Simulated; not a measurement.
# SiC/GaN/Mg: a contact from a semiconductor to a metal, part 3 of 6

Wanted: barrier heights, local density of states and T(E) for SiC/GaN/Mg. The semiconductor is SiC zinc blende(111), undoped, with its far face capped by hydrogen, and the metal is Mg hcp(0001), with GaN wurtzite(0001) between them (whole bilayers). After relaxation the nearest pair at the metal is Mg–Ga at 2.99 Å, at a slant. The common net has a side of 3.097 Å, which strains the semiconductor by +0.0 %, the layer between by -3.8 % and the metal by -2.9 %, against typed lattice constants near PBE's. The first steps treat the bulk crystals alone.

PBE DFT, plane waves, PAW files (the session's first sound run).

So far. Step 4 (Relaxation): The largest force component on a free atom ends at 0.0078 eV/Å. At one or more of this run's solves the program warned of density in the dipole ramp over its bound, where dipole, forces and levels can be off.

## Step 5: T(E) from the semiconductor into the metal, atomic planes in the barrier 4, gap between the electrodes 7.68 Å

This step: PBE DFT, plane waves, PAW files; ballistic transmission by layer matching between semi-infinite leads.

System of this step: SiC/GaN/Mg. The cell holds 31 atoms: 7 C, 7 Si, 2 N, 2 Ga, 12 Mg and 1 H. Cell: a = 3.097 Å, b = 3.097 Å, c = 67.272 Å, α = 90.0°, β = 90.0°, γ = 120.0°. Regions: left electrode, 14 atoms (7 C and 7 Si); barrier, 4 atoms (2 N and 2 Ga); right electrode, 12 atoms (12 Mg). Vacuum lies along c.

The semiconductor is one lead and the metal the other. The lead's open channels mark its band edges against the Fermi level.

File input.yaml:

```yaml
crystal:
  lattice:
    - [3.097, 0.0, 0.0]
    - [-1.5485, 2.6820806755, 0.0]
    - [0.0, 0.0, 67.2723553846]
  atoms:
    - { symbol: C, position: [0.66666667, 0.33333333, 0.120406071] }
    - { symbol: Si, position: [0.0, 0.0, 0.1298023428] }
    - { symbol: C, position: [0.0, 0.0, 0.1579946528] }
    - { symbol: Si, position: [0.33333333, 0.66666667, 0.1673909246] }
    - { symbol: C, position: [0.33333333, 0.66666667, 0.1955832345] }
    - { symbol: Si, position: [0.66666667, 0.33333333, 0.2049795063] }
    - { symbol: C, position: [0.66666667, 0.33333333, 0.2331718163] }
    - { symbol: Si, position: [0.0, 0.0, 0.2425680881] }
    - { symbol: C, position: [0.0, 0.0, 0.2707603981] }
    - { symbol: Si, position: [0.33333333, 0.66666667, 0.2801566699] }
    - { symbol: C, position: [0.33333333, 0.66666667, 0.3083489798] }
    - { symbol: Si, position: [0.66666667, 0.33333333, 0.3177452516] }
    - { symbol: C, position: [0.66666667, 0.33333333, 0.3461929007] }
    - { symbol: Si, position: [0.0, 0.0, 0.3548908734] }
    - { symbol: "N", position: [0.0, 0.0, 0.3816138775] }
    - { symbol: Ga, position: [0.33333333, 0.66666667, 0.3929670975] }
    - { symbol: "N", position: [0.33333333, 0.66666667, 0.4214331481] }
    - { symbol: Ga, position: [0.0, 0.0, 0.433383593] }
    - { symbol: Mg, position: [0.33333333, 0.66666667, 0.4689973159] }
    - { symbol: Mg, position: [0.0, 0.0, 0.5077782444] }
    - { symbol: Mg, position: [0.33333333, 0.66666667, 0.5464089861] }
    - { symbol: Mg, position: [0.0, 0.0, 0.5852463622] }
    - { symbol: Mg, position: [0.33333333, 0.66666667, 0.6240837383] }
    - { symbol: Mg, position: [0.0, 0.0, 0.6629211143] }
    - { symbol: Mg, position: [0.33333333, 0.66666667, 0.7017584904] }
    - { symbol: Mg, position: [0.0, 0.0, 0.7405958665] }
    - { symbol: Mg, position: [0.33333333, 0.66666667, 0.7794332425] }
    - { symbol: Mg, position: [0.0, 0.0, 0.8182706186] }
    - { symbol: Mg, position: [0.33333333, 0.66666667, 0.8571079947] }
    - { symbol: Mg, position: [0.0, 0.0, 0.8959453707] }
    - { symbol: H, position: [0.66666667, 0.33333333, 0.1040546293] }
kpoints:
  mp_grid: { grid: [12, 12, 1] }
scf:
  occupations: { method: fermi_dirac, width: 0.1 }
  max_iter: 150
hamiltonian:
  xc: pbe
efield:
  axis: 3
  dipole_correction: true
output:
  transmission:
    kmesh: [18, 18]
    e_range: [-2.5, 2.5]
    de: 0.05
    leads: [[5, 7], [24, 26]]
  dos: { projected: true, e_range: [-6, 5], de: 0.05 }
  write_potential: true
  write_density: true
  volumetric_format: npy
  elf: true
```

The run is started by

```sh
dft run input.yaml --threads 4 --pin off --max-ram 16384MiB --backend cpu --events-out ev --progress --plain --runs-dir out
```

Numbers of over 12 decimals in the logs are rounded to 6 here.

Log:

```text
[...]
Crystal: 31 atoms, lattice volume = 558.791 Å³
Basis set: ecut = 420 eV, 10857 PW (Γ)
Bands: 138, of which v1, the nominal top of the filled ones, is band 107 counted from 1 (106 counted from 0)
Symmetry: 6 space group operations
[...]
k-points: 19 of 144 (time reversal used)
[...]
SCF iter   1: F=—  HF=-37647.073639 eV  |F-HF|=—  |Δ(HF+E_count)|=         —  Δρ=3.52e-3  dr2=1.13e1  ethr=1.77e-3  p=-0.032 e·Å  D=-1.02e-2 V/Å  ΔV_dip=0.69 eV  dr2_dipole=8.57e0  V_vac-E_F(+/−)=3.69/3.06 eV  ⟨swp⟩=10.1  Hψ=13621  notcnv=0  defer=196
[...]
SCF iter  19: F=-37646.876312 eV  HF=-37646.876312 eV  |F-HF|=5.72e-8  |Δ(HF+E_count)|=   2.29e-7  Δρ=1.49e-6  dr2=5.62e-8  ethr=4.69e-11  p=-0.044 e·Å  D=-1.44e-2 V/Å  ΔV_dip=0.97 eV  dr2_dipole=1.52e-8  V_vac-E_F(+/−)=3.66/2.74 eV  ⟨swp⟩=17.2  Hψ=12366  notcnv=0
[...]
SCF 1 converged in 19 iterations: F = -37646.876312 eV  dr2 = 5.62e-8
[...]
transmission: 201 of 1998 steps passed
transmission: 402 of 1998 steps passed
[...]
transmission: 1998 of 1998 steps passed
WARN: The output density's exchange-correlation potential varies sharply where the density is thin. Do not read a vacuum level from v_tot or v_xc, or from such a field of the output density. On a cell that repeats whose density bears no net charge and no dipole along the vacuum's axis use v_es (v_loc + v_h of the components); under efield.dipole_correction with no amplitude use v_es + v_field, which holds any externa [...]
SCF converged after 19 iterations
Free energy (F): -37646.876312 eV
[...]
Internal energy: -37646.669877 eV  (E = F + TS)
E sigma→0 (E₀):  -37646.773094 eV
Entropy (-TS):   -0.206436 eV (-6.659 meV/atom)
Fermi energy:    6.127461 eV
Dipole field:    D = -0.014286 V/Å  (p = -0.044115 e·Å, saw-weighted, corrected)
Work function:   Φ+ = 3.6541 eV (in doubt: plateau slope 3.2e-1 eV/Å)   Φ− = 2.7421 eV
[...]
--- Band table (eV; the first three rows and the last of 19) ---
  k-point 0: bands = [... 103 lower, 4.4295, 4.4295, 4.6994, 4.6994, 5.2364, 6.0397, 6.8579, 7.5939, ... 27 higher]
  k-point 1: bands = [... 103 lower, 4.2563, 4.3524, 4.4644, 4.6211, 5.3801, 6.1913, 7.0239, 7.7943, ... 27 higher]
  k-point 2: bands = [... 103 lower, 4.1031, 4.2487, 4.3919, 4.8436, 5.7768, 6.5960, 7.4439, 8.2453, ... 27 higher]
  k-point 18: bands = [... 103 lower, 6.0030, 6.0330, 6.1419, 6.1840, 6.3010, 6.3351, 6.3582, 6.6284, ... 27 higher]
--- Transmission ---
  basis      : 73 plane waves across, 54 finite elements along
  points     : 37, standing for a mesh of 18 x 18
  energies   : 101 from -2.500000 to 2.500000 eV about the Fermi level, 0.050000 eV apart; the leads are filled to 0.000000 eV, and channels, transmission and decay are at 0.000000 eV
  crystal 0  : C1Si1, at the sites [5, 7], period 2.5287 Å, over 15.17 Å; its Hamiltonian steps by up to 125.2 meV: too much for a lead, lay more layers or, if its atoms are ordered, name the step of that order
    offset         : up to 0.0000 Å between an atom of the period and one for which it stands
    channels       : 2.777778e-2 a spin
    conductance    : none, the energies end too early or step too widely for 300 K: set another output.transmission.e_range or a lower de, or, where they end at an eighth of basis.ecutwfc, a higher one
    slowest decay  : 0.0626 /Å at (0.4444, 0.0556)
  crystal 1  : Mg2, at the sites [24, 26], period 5.2254 Å, over 26.13 Å; its Hamiltonian steps by up to 12.5 meV
[...]
channels       : 8.734568e-1 a spin
[...]
slowest decay  : 0.0156 /Å at (0.1667, 0.1667)
  junction   : crystal 0 to crystal 1, 16.95 to 43.99 Å
    transmission   : 1.166738e-2 a spin
[...]
```

Wall time 2.9 min (4 threads of Arm Neoverse V2, shared host); peak memory 2.8 GiB; 11 min of CPU time.

Reading the cycles: dr2 is the Hartree energy of the density residual (eV), the measure of convergence; HF is the Harris–Foulkes estimate of the energy, which meets the free energy F at convergence.

This step gave:

| Quantity | Value |
| --- | --- |
| free energy | -37646.8763 eV |
| Fermi energy | 6.127 eV |
| level to which the leads are filled | 0 eV from the Fermi level |
| transmission at the Fermi level (a spin, zone mean) | 0.01167 |
| channels of the lower lead | 0.02778 |
| channels of the upper lead | 0.8735 |
| potential step in the lower lead | 125.2 meV |
| potential step in the upper lead | 12.5 meV |

One spin. The transmission, zone mean by energy, zero at the Fermi level:

| energy (eV) | transmission, zone mean |
| --- | --- |
| -2.400 | 0.0488 |
| -2.200 | 0.0268 |
| -2.000 | 0.0183 |
| -1.800 | 0.00645 |
| -1.600 | 0 |
| -1.400 | 0 |
| -1.200 | 0 |
| -1.000 | 0 |
| -0.800 | 0 |
| -0.600 | 0 |
| -0.400 | 0 |
| -0.200 | 0 |
| 0.000 | 0.0117 |
| 0.200 | 0.0198 |
| 0.400 | 0.0282 |
| 0.600 | 0.0439 |
| 0.800 | 0.0413 |
| 1.000 | 0.0616 |
| 1.200 | 0.0748 |
| 1.400 | 0.0877 |
| 1.600 | 0.104 |
| 1.800 | 0.142 |
| 2.000 | 0.161 |
| 2.100 | 0.176 |
| 2.200 | 0.149 |
| 2.400 | 0.221 |

One spin. Table of open channels, zone mean by energy, zero at the Fermi level:

| energy (eV) | lower lead | upper lead |
| --- | --- | --- |
| -2.400 | 0.769 | 0.836 |
| -2.200 | 0.583 | 0.873 |
| -2.000 | 0.435 | 0.929 |
| -1.800 | 0.287 | 0.944 |
| -1.600 | 0.0648 | 0.907 |
| -1.400 | 0 | 0.948 |
| -1.200 | 0 | 1.00 |
| -1.000 | 0 | 1.02 |
| -0.800 | 0 | 0.910 |
| -0.600 | 0 | 0.836 |
| -0.400 | 0 | 0.806 |
| -0.200 | 0 | 0.892 |
| 0.000 | 0.0278 | 0.873 |
| 0.200 | 0.0648 | 0.929 |
| 0.400 | 0.120 | 0.954 |
| 0.600 | 0.176 | 1.01 |
| 0.800 | 0.213 | 1.27 |
| 1.000 | 0.306 | 1.27 |
| 1.200 | 0.343 | 1.25 |
| 1.400 | 0.361 | 1.32 |
| 1.600 | 0.509 | 1.32 |
| 1.800 | 0.565 | 1.19 |
| 2.000 | 0.602 | 1.28 |
| 2.200 | 0.639 | 1.34 |
| 2.400 | 0.843 | 1.47 |

Transmission over k1 and k2. At 0.0000 eV from the Fermi level.

Ten even steps from '0' (0.000) to '9' (0.463):
```
090000000900000000
000000000000000000
000000000000000000
000000000000000000
000000000000000000
000000000000000000
000000000000000000
000000000000000000
790000000000000009
000000000000000000
000000000000000000
000000000000000000
000000000000000000
000000000000000000
000000000000000000
000000000000000000
000000000900000009
700000000700000000
```
Columns: k1 (b1) from -0.5 to 0.444; rows upwards: k2 (b2) from -0.5 to 0.444.

Projected DOS an atom over height of the atomic layer and energy from the Fermi level. Layers: H C Si C Si C Si C Si C Si C Si C Si N Ga N Ga Mg Mg Mg Mg Mg Mg Mg Mg Mg Mg Mg Mg; projections on atoms miss part of the total, and the computed bands can run out at the top of the range; a column is the mean of 2 neighbouring layers, the last of those left over.

Ten even steps from '_' (0.000 states/eV) to '@' (0.643 states/eV), each cell a mean:
```
::==------------==--____________
::================::____________
::++======++++++==::____________
::==++++++==++==++::__....____..
::::::::------====--............
..::::::::::::==----............
__......::::::--::::............
____..............::..........::
__________........--::::::::::::
________________..--::::::::..::
__________________::::::........
__________________::..::::::::::
__________________--::::------==
::::::....______::==--==----====
--==++++==::..__++==============
==####****++==::##==============
++@@%%##%%%%**==##==========--==
==@@##%%%%@@@@##**------------==
++@@%%%%%%##%%@@%%--========----
==##%%##%%%%%%%%%%--------------
++********####@@%%------------::
**==++++****##%%==..::::::::::..
```
Columns: height of the atomic layer (Å) from 7.55 to 60.3 (not evenly spaced); rows upwards: energy from the Fermi level (eV) from -6 to 5.

Valence density in the ca plane at fractional y = 0.000, with atoms of Si and C and N and Ga and Mg within 0.2 Å of it. It is the smooth field of the valence electrons, not physical close to the nuclei.

Ten even steps from '0' (0.0 e/Å³) to '9' (1.8 e/Å³), each cell a mean:
```
00000000000000000000011101358984100000000011
00000000000000000000012221124553100011100012
00000000000000000000012221011222101123211112
00000000000000000000112210000111111244311122
00000000000000000000012211001121111233211112
00000000000000000000012221112332100112110112
00000000000000000000012211236863100000000012
00000000000000000000011001369984100000000011
```
Columns run along c (16.0 Å, from fractional 0.00 to 0.24 of the cell), rows up along a (3.1 Å). Atoms in or near the plane, at fractional coordinates: Si at (0.13, 0.00), C at (0.16, 0.00).

Electrostatic potential energy in the ca plane at fractional y = 0.000, with atoms of Si and C and N and Ga and Mg within 0.2 Å of it. With pseudopotentials it is smooth inside the atoms' cores, unlike the true potential.

Values in eV, 5 rows by 16 columns, each cell a mean:
```
  9   9   9   9   9   9   9   6 -29 -17 -22  -4   8   7   6  -5
  9   9   9   9   9   9   9   8   0   3   4   1   6   2   3   5
  9   9   9   9   9   9   9   8   5   7   4  -3   5  -2   1   5
  9   9   9   9   9   9   9   7  -7  -2   0   2   7   4   4   3
  9   9   9   9   9   9   9   5 -34 -22 -31  -7   9   8   7  -9
```
Columns run along c (16.0 Å, from fractional 0.00 to 0.24 of the cell; values clipped at the 3rd and 97th percentile), rows up along a (3.1 Å). Atoms in or near the plane, at fractional coordinates: Si at (0.13, 0.00), C at (0.16, 0.00).

ELF in the ca plane at fractional y = 0.000, with atoms of Si and C and N and Ga and Mg within 0.2 Å of it. It is the smooth field of the valence electrons, not physical close to the nuclei.

Values, 5 rows by 16 columns, each cell a mean:
```
0.59 0.37 0.10 0.18 0.15 0.41 0.43 0.68 0.62 0.09 0.17 0.12 0.58 0.57 0.49 0.22
0.70 0.38 0.52 0.64 0.31 0.72 0.39 0.44 0.33 0.22 0.47 0.25 0.44 0.17 0.37 0.39
0.44 0.35 0.71 0.79 0.38 0.67 0.32 0.15 0.21 0.30 0.63 0.27 0.26 0.06 0.29 0.56
0.78 0.38 0.37 0.50 0.25 0.69 0.41 0.61 0.45 0.17 0.35 0.23 0.52 0.30 0.42 0.29
0.42 0.36 0.05 0.10 0.12 0.29 0.47 0.59 0.61 0.08 0.15 0.10 0.58 0.62 0.49 0.23
```
Columns run along c (16.0 Å, from fractional 0.27 to 0.51 of the cell), rows up along a (3.1 Å). Atoms in or near the plane, at fractional coordinates: C at (0.27, 0.00), Si at (0.35, 0.00), N at (0.38, 0.00), Ga at (0.43, 0.00).

The semiconductor's channels close between -1.55 and -0.15 eV. In the worse lead the potential repeats within 125 meV, which the program flags as too much for a lead, so a field runs through the lead, as a polar stacking gives, or the lead is short. At one or more of this run's solves the program warned of density in the dipole ramp over its bound, where dipole, forces and levels can be off.

(Continued in part 4 of 6.)

[Logs are printed without paths, hosts, clocks, repeated set-up lines and the standing remarks that a program may print on its own settings, such as how far it seeks lower states.]

[Hosts, paths, dates, database ids (printed as entryN), source tags and the programs' standing remarks are cut or masked in the printed files.]
